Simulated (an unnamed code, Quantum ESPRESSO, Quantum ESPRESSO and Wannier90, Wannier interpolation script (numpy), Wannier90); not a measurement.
## free-standing triangular W monolayer, spacing 2.74 A: spin Hall conductivity from Wannier functions

Aim: the intrinsic spin Hall conductivity of free-standing triangular W monolayer, spacing 2.74 A and its change with filling.

Main program and level: Quantum ESPRESSO and Wannier90; PBE, plane waves, spinors with spin–orbit coupling; Wannier interpolation.

This is a report of a sequence of runs, with most program output left out.

**1. Starting point**

The cell holds 1 atom: 1 W. Its edges and angles: a = 2.740 Å, b = 2.740 Å, c = 14.000 Å, α = 90.0°, β = 90.0°, γ = 120.0°. model lattice. Vacuum lies along c.

 

**2. Self-consistent run**

Without spin–orbit coupling the anomalous Hall conductivity of a collinear magnet vanishes, so the run uses two-component states. It also sets the energy scale for the windows of the Wannier step. With the coupling on, the direction of the moments lowers the symmetry and decides which components may be finite.

Starting order: parallel moments, majority spin along (0.00, 0.00, 1.00).

File scf.in:

```
&control
  calculation = 'scf', prefix = 'w', outdir = './tmp', pseudo_dir = './pseudo'
/
&system
  ibrav = 0, nat = 1, ntyp = 1
  ecutwfc = 63
  occupations = 'smearing', smearing = 'fd', degauss = 0.003675
  nbnd = 29
  noncolin = .true., lspinorb = .true.
  starting_magnetization(1) = 0.107, angle1(1) = 0.0000, angle2(1) = 0.0000
/
&electrons
  conv_thr = 1e-09, mixing_beta = 0.7, mixing_mode = 'TF', electron_maxstep = 100
/
CELL_PARAMETERS angstrom
 2.74000000 0.00000000 0.00000000
 -1.37000000 2.37291000 0.00000000
 0.00000000 0.00000000 14.00000000
ATOMIC_SPECIES
 W 1.0 W.upf
ATOMIC_POSITIONS crystal
 W 0.00000000 0.00000000 0.50000000
K_POINTS automatic
 9 9 1 0 0 0
```

Run with:

```bash
$ OMP_NUM_THREADS=1 mpirun -n 2 pw.x -nk 2 -in scf.in > scf.out
```

The job ended after 2 min (2 MPI ranks of Arm Neoverse V2, shared host).

Numbers from this step:

```
Fermi energy           : -0.4036 eV
magnetization          : 0, 0, -0.01 μB
absolute magnetization : 0.01 μB
```

Spin moment in the sphere by atom:

| atom | x (μB) | y (μB) | z (μB) | size |
| --- | --- | --- | --- | --- |
| W1 | 0.0000 | 0.0000 | -0.0029 | 0.0029 |

The moments are lost.

**3. Reference path**

A path that lies mostly off the mesh serves as the test of the interpolation.

File bands.in:

```
&control
  calculation = 'bands', prefix = 'w', outdir = './tmp', pseudo_dir = './pseudo', verbosity = 'low'
/
&system
  ibrav = 0, nat = 1, ntyp = 1
  ecutwfc = 63
  occupations = 'smearing', smearing = 'fd', degauss = 0.003675
  nbnd = 29
  noncolin = .true., lspinorb = .true.
  starting_magnetization(1) = 0.107, angle1(1) = 0.0000, angle2(1) = 0.0000
/
&electrons
  conv_thr = 1e-09, mixing_beta = 0.7, mixing_mode = 'TF', electron_maxstep = 100, diago_full_acc = .true.
/
CELL_PARAMETERS angstrom
 2.74000000 0.00000000 0.00000000
 -1.37000000 2.37291000 0.00000000
 0.00000000 0.00000000 14.00000000
ATOMIC_SPECIES
 W 1.0 W.upf
ATOMIC_POSITIONS crystal
 W 0.00000000 0.00000000 0.50000000
K_POINTS crystal_b
4
 0.00000000 0.00000000 0.00000000 10
 0.49999997 0.00000004 0.00000000 10
 0.33333331 0.33333340 0.00000000 10
 0.00000000 0.00000000 0.00000000 10
```

Run with:

```bash
$ OMP_NUM_THREADS=1 mpirun -n 2 pw.x -nk 2 -in bands.in > bands.out
```

It took 89 s on 2 MPI ranks.

**4. Non-self-consistent run**

This interface needs every point of a uniform mesh, without symmetry, and many empty states for the outer window.

File nscf.in:

```
&control
  calculation = 'nscf', prefix = 'w', outdir = './tmp', pseudo_dir = './pseudo', verbosity = 'low'
/
&system
  ibrav = 0, nat = 1, ntyp = 1
  ecutwfc = 63
  occupations = 'smearing', smearing = 'fd', degauss = 0.003675
  nbnd = 89
  noncolin = .true., lspinorb = .true.
  starting_magnetization(1) = 0.107, angle1(1) = 0.0000, angle2(1) = 0.0000
  nosym = .true., noinv = .true.
/
&electrons
  conv_thr = 1e-09, mixing_beta = 0.7, mixing_mode = 'TF', electron_maxstep = 100, diago_full_acc = .true.
/
CELL_PARAMETERS angstrom
 2.74000000 0.00000000 0.00000000
 -1.37000000 2.37291000 0.00000000
 0.00000000 0.00000000 14.00000000
ATOMIC_SPECIES
 W 1.0 W.upf
ATOMIC_POSITIONS crystal
 W 0.00000000 0.00000000 0.50000000
K_POINTS crystal
36
 0.0000000000 0.0000000000 0.0000000000 0.02777778
 0.0000000000 0.1666666667 0.0000000000 0.02777778
 0.0000000000 0.3333333333 0.0000000000 0.02777778
 ... (the rest of the uniform mesh)
```

Run with:

```bash
$ OMP_NUM_THREADS=1 mpirun -n 2 pw.x -nk 2 -in nscf.in > nscf.out
```

Elapsed: 6.7 min, on 2 MPI ranks.

**5. The interface to Wannier90**

Overlaps between neighbouring points give spreads and the position operator; the spin matrices serve the spin current.

File pw2wan.in:

```
&inputpp
  outdir = './tmp', prefix = 'w', seedname = 'w'
  write_mmn = .true., write_amn = .true., write_spn = .true., spn_formatted = .true.
/
```

Run with:

```bash
$ OMP_NUM_THREADS=1 mpirun -n 2 pw2wannier90.x -in pw2wan.in > pw2wannier90.out
```

Run time: 42 s. Hardware: 2 MPI ranks; 84 s of CPU time.

**6. Wannier90**

The subspace is chosen for smoothness across the zone with the frozen states kept; with no localisation steps the functions are the projections of the trial orbitals on that subspace.

File w.win:

```
num_wann = 18
num_bands = 81
exclude_bands = 1-8
dis_win_max = 30.81
dis_froz_max = 2.6
dis_num_iter = 100
dis_conv_tol = 1e-7
dis_mix_ratio = 0.8
num_iter = 0
conv_tol = 1e-6
conv_window = 4
num_print_cycles = 50
guiding_centres = true
spinors = true
spn_formatted = true
write_u_matrices = true
begin projections
f=0.000000,0.000000,0.500000:s;p;d
end projections
begin unit_cell_cart
ang
 2.74000000 0.00000000 0.00000000
 -1.37000000 2.37291000 0.00000000
 0.00000000 0.00000000 14.00000000
end unit_cell_cart
begin atoms_frac
W 0.00000000 0.00000000 0.50000000
end atoms_frac
mp_grid = 6 6 1
begin kpoints
 0.0000000000 0.0000000000 0.0000000000
 0.0000000000 0.1666666667 0.0000000000
 0.0000000000 0.3333333333 0.0000000000
 ... (the rest of the uniform mesh)
end kpoints
```

Run with:

```bash
$ OMP_NUM_THREADS=1 mpirun -n 2 wannier90.x w > wannier90.out
```

Wannier90's subspace iteration was stopped at its cap, which is common practice; the check of the interpolation is the first test of the model.

Read from the output:

* gauge-invariant spread: 19.68 Å²
* diagonal spread: 0.001026 Å²
* off-diagonal spread: 13.17 Å²
* total spread: 32.85 Å²

**7. Check of the interpolation**

Before any sum the model is held against the path.

File w.win:

```
(the same file with)
geninterp = true
```

Run with:

```bash
$ OMP_NUM_THREADS=1 postw90.x w > geninterp.out
```

Wannier model against the run's bands. Electronic bands along the path, in eV, zero at the Fermi level; # counts the bands kept:

| point | #3 | #4 | #5 | #6 | #7 | #8 | #9 | #10 |
| --- | --- | --- | --- | --- | --- | --- | --- | --- |
| Γ | -1.57 | -1.56 | -0.36 | -0.36 | 0.32 | 0.32 | 0.43 | 0.43 |
| halfway | -1.33 | -1.33 | -1.15 | -1.15 | -0.26 | -0.25 | 2.36 | 2.36 |
| M | -2.49 | -2.49 | 0.96 | 0.96 | 2.31 | 2.31 | 2.76 | 2.76 |
| halfway | -2.08 | -2.08 | 0.68 | 0.68 | 1.11 | 1.11 | 1.33 | 1.33 |
| K | -1.09 | -1.09 | -1.07 | -1.07 | -0.61 | -0.61 | 1.41 | 1.42 |
| halfway | -1.86 | -1.86 | -1.40 | -1.40 | -0.17 | -0.16 | 2.22 | 2.23 |
| Γ | -1.57 | -1.56 | -0.36 | -0.36 | 0.32 | 0.32 | 0.43 | 0.43 |

The same for DFT:

| point | #3 | #4 | #5 | #6 | #7 | #8 | #9 | #10 |
| --- | --- | --- | --- | --- | --- | --- | --- | --- |
| Γ | -1.57 | -1.56 | -0.36 | -0.36 | 0.32 | 0.32 | 0.43 | 0.43 |
| M | -2.49 | -2.49 | 0.96 | 0.96 | 2.31 | 2.31 | 2.76 | 2.76 |
| K | -1.09 | -1.09 | -1.07 | -1.07 | -0.61 | -0.61 | 1.41 | 1.42 |
| Γ | -1.57 | -1.56 | -0.36 | -0.36 | 0.32 | 0.32 | 0.43 | 0.43 |

Read from the output:

```yaml
miss_along_the_path_near_the_fermi_energy_r_m_s: 0.0125 eV
miss_along_the_path_near_the_fermi_energy_largest: 0.0472 eV
```

**8. Berry-phase sums**

The spin Berry curvature peaks sharply where spin–orbit coupling splits states near the Fermi energy, so the sum is repeated on finer meshes, and a temperature smooths the occupation step.

A script takes Wannier90's subspace and gauge as they are, with no iterations of its own, and reads the exact spin matrices. Pairs of states closer than 0.02 eV are damped in the spin and orbital sums (the key broadening serves the optics alone). Meshes are rounded to multiples of the Wannier mesh, and the results are averaged over the point group, which imposes its zeros and equalities. The key l_leaves_out drops the listed p shells from the orbital operator. The cell holds 14.0 Å along the normal, vacuum included. Logs give S/cm of that cell; tables and results give the sheet's conductance, and components with a current or field along the normal have no meaning. The axis is that of the majority spin, which the programs print as a positive magnetization.

File berry.in:

```
seed = w
model = wannier90
reduce_mesh = true
fermi_energy = -0.40359
temperature = 300
threads = 2
electrons = 6
meshes = 66 66 1  150 150 1  222 222 1
outer_window = -7.26 30.81
frozen_window = -7.26 2.6
l_leaves_out = 2  # p shells of the metals
broadening = 0.2
```

Run with:

```bash
$ python berry.py berry.in
```

It took 4.4 s on 2 threads; peak memory 0.2 GiB; 7.6 s of CPU time.

The model follows the run's bands within 1.5 eV of the Fermi energy to 12 meV r.m.s. and 47 meV at worst, inside the 50 and 400 meV that were set as limits.

On the meshes from coarse to fine the spin Hall component z:xy at 300 K reads -1.065, -1.064 and -1.064 (hbar/e) e²/h. The last step changes it by under 1 %, so at the Fermi energy the sum has settled for this model.

T = 300 K, mesh [222, 222, 1]. Spin Hall conductivity, z:xy against shift of the Fermi energy, zero at the neutral filling:

| shift of the Fermi energy (eV) | spin Hall conductivity, z:xy ((hbar/e) e²/h) |
| --- | --- |
| -1.50 | 0.864 |
| -1.40 | 0.925 |
| -1.30 | 1.06 |
| -1.20 | 0.742 |
| -1.10 | -1.69 |
| -1.00 | -2.88 |
| -0.90 | -1.25 |
| -0.80 | -0.786 |
| -0.65 | -0.958 |
| -0.55 | -1.24 |
| -0.45 | -1.40 |
| -0.35 | -1.45 |
| -0.25 | -1.35 |
| -0.15 | -1.23 |
| -0.05 | -1.11 |
| 0.00 | -1.06 |
| 0.05 | -1.01 |
| 0.15 | -0.911 |
| 0.25 | -0.801 |
| 0.35 | -0.628 |
| 0.45 | -0.26 |
| 0.55 | 0.129 |
| 0.65 | 0.634 |
| 0.80 | 1.37 |
| 0.90 | 1.56 |
| 1.00 | 1.35 |
| 1.10 | 0.833 |
| 1.20 | 0.078 |
| 1.30 | -0.658 |
| 1.40 | -0.864 |
| 1.50 | -0.803 |

The orbital current is built from atom-centred L of d and f shells and p of p-block atoms; its size, and at times its sign, hang on that choice and on the model.

T = 300 K, mesh [222, 222, 1]. Table of orbital Hall conductivity, z:xy by shift of the Fermi energy, zero at the neutral filling:

| shift of the Fermi energy (eV) | orbital Hall conductivity, z:xy ((hbar/e) e²/h) |
| --- | --- |
| -1.50 | 2.79 |
| -1.40 | 2.51 |
| -1.30 | 2.10 |
| -1.20 | 2.80 |
| -1.10 | 4.56 |
| -1.00 | 5.21 |
| -0.90 | 4.61 |
| -0.80 | 3.59 |
| -0.65 | 3.13 |
| -0.55 | 3.40 |
| -0.45 | 3.72 |
| -0.35 | 3.88 |
| -0.25 | 4.01 |
| -0.15 | 4.12 |
| -0.05 | 4.22 |
| 0.00 | 4.27 |
| 0.05 | 4.32 |
| 0.15 | 4.42 |
| 0.25 | 4.53 |
| 0.35 | 4.65 |
| 0.45 | 4.73 |
| 0.55 | 4.79 |
| 0.65 | 4.87 |
| 0.80 | 5.06 |
| 0.90 | 5.15 |
| 1.00 | 5.11 |
| 1.10 | 4.91 |
| 1.20 | 4.72 |
| 1.30 | 4.66 |
| 1.40 | 4.69 |
| 1.50 | 4.60 |

**9. Spin Hall conductivity by postw90**

postw90 gives one component by its own formula, as a check of size and sign.

File w.win:

```
(the same file with)
berry = true
berry_task = shc
shc_method = qiao
berry_kmesh = 66 66 1
shc_alpha = 1
shc_beta = 2
shc_gamma = 3
kubo_adpt_smr = false
kubo_smr_fixed_en_width = 0.05
fermi_energy_min = -1.4036
fermi_energy_max = 0.5964
fermi_energy_step = 0.1
```

Run with:

```bash
$ OMP_NUM_THREADS=1 mpirun -n 2 postw90.x w > shc.out
```

T = 0 K, mesh [66, 66, 1]. Table of spin Hall conductivity, z:xy by shift of the Fermi energy, zero at the Fermi energy typed for the model:

| shift of the Fermi energy (eV) | spin Hall conductivity, z:xy ((hbar/e) e²/h) |
| --- | --- |
| -1.000 | -1.85 |
| -0.900 | -0.975 |
| -0.800 | -0.761 |
| -0.700 | -0.896 |
| -0.600 | -1.16 |
| -0.500 | -1.42 |
| -0.400 | -1.37 |
| -0.300 | -1.36 |
| -0.200 | -1.28 |
| -0.100 | -1.15 |
| 0.000 | -1.01 |
| 0.100 | -0.976 |
| 0.200 | -0.859 |
| 0.300 | -0.758 |
| 0.400 | -0.454 |
| 0.500 | -0.047 |
| 0.600 | 0.393 |
| 0.700 | 1.12 |
| 0.800 | 1.41 |
| 0.900 | 1.62 |
| 1.000 | 1.43 |

The scan is centred on the Fermi energy typed for the model. At zero temperature and on this coarse mesh it is a rough check: at zero shift it gives -1.014 against -1.064 from the script's dense sum.

**10. A check by hand**

The log gives -294.5 (ħ/e) × S/cm for a cell 14.00 Å high. A sheet's conductance is that value times the height: -294.5 S/cm × 14.00×10⁻⁸ cm = -4.123×10⁻⁵ S. One quantum is e²/h = 3.874×10⁻⁵ S, so the sheet carries -1.064 (ħ/e) × e²/h, whatever the vacuum.

**11. What came out**

* state: non-magnetic
* spin Hall conductivity z:xy (spin:current,field) at 300 K: -1.064 (hbar/e) e²/h
* orbital Hall conductivity z:xy at 300 K, atom-centred L of d and f shells and p of p-block atoms: 4.27 (hbar/e) e²/h
* Wannier functions: 18, miss along the path 12 meV r.m.s. near the Fermi energy

In words: The spin Hall conductivity z:xy is -1.06 (hbar/e) e²/h. Only the intrinsic part is computed; wherever there are carriers, scattering adds side-jump and skew parts of either sign. The typed moments were lost or fell under 0.15 μB, so the values are those of a state taken as non-magnetic. The atoms were not relaxed.

[Logs and program files are shortened in this print: banners, set-up blocks, solver, clock and traceback lines can be left out without a mark of their own.]

[Logs are printed without paths, hosts, clocks, repeated set-up lines and the standing remarks that a program may print on its own settings, such as how far it seeks lower states.]

[Hosts, paths, dates, database ids (printed as entryN), source tags and the programs' standing remarks are cut or masked in the printed files.]

[Where a cell is said to come from a database of computed structures, the database is the Materials Project.]

[Lattice constants of own cells that a recipe calls measured were typed without a cited source.]

[This study's Quantum ESPRESSO runs used version 7.5.]
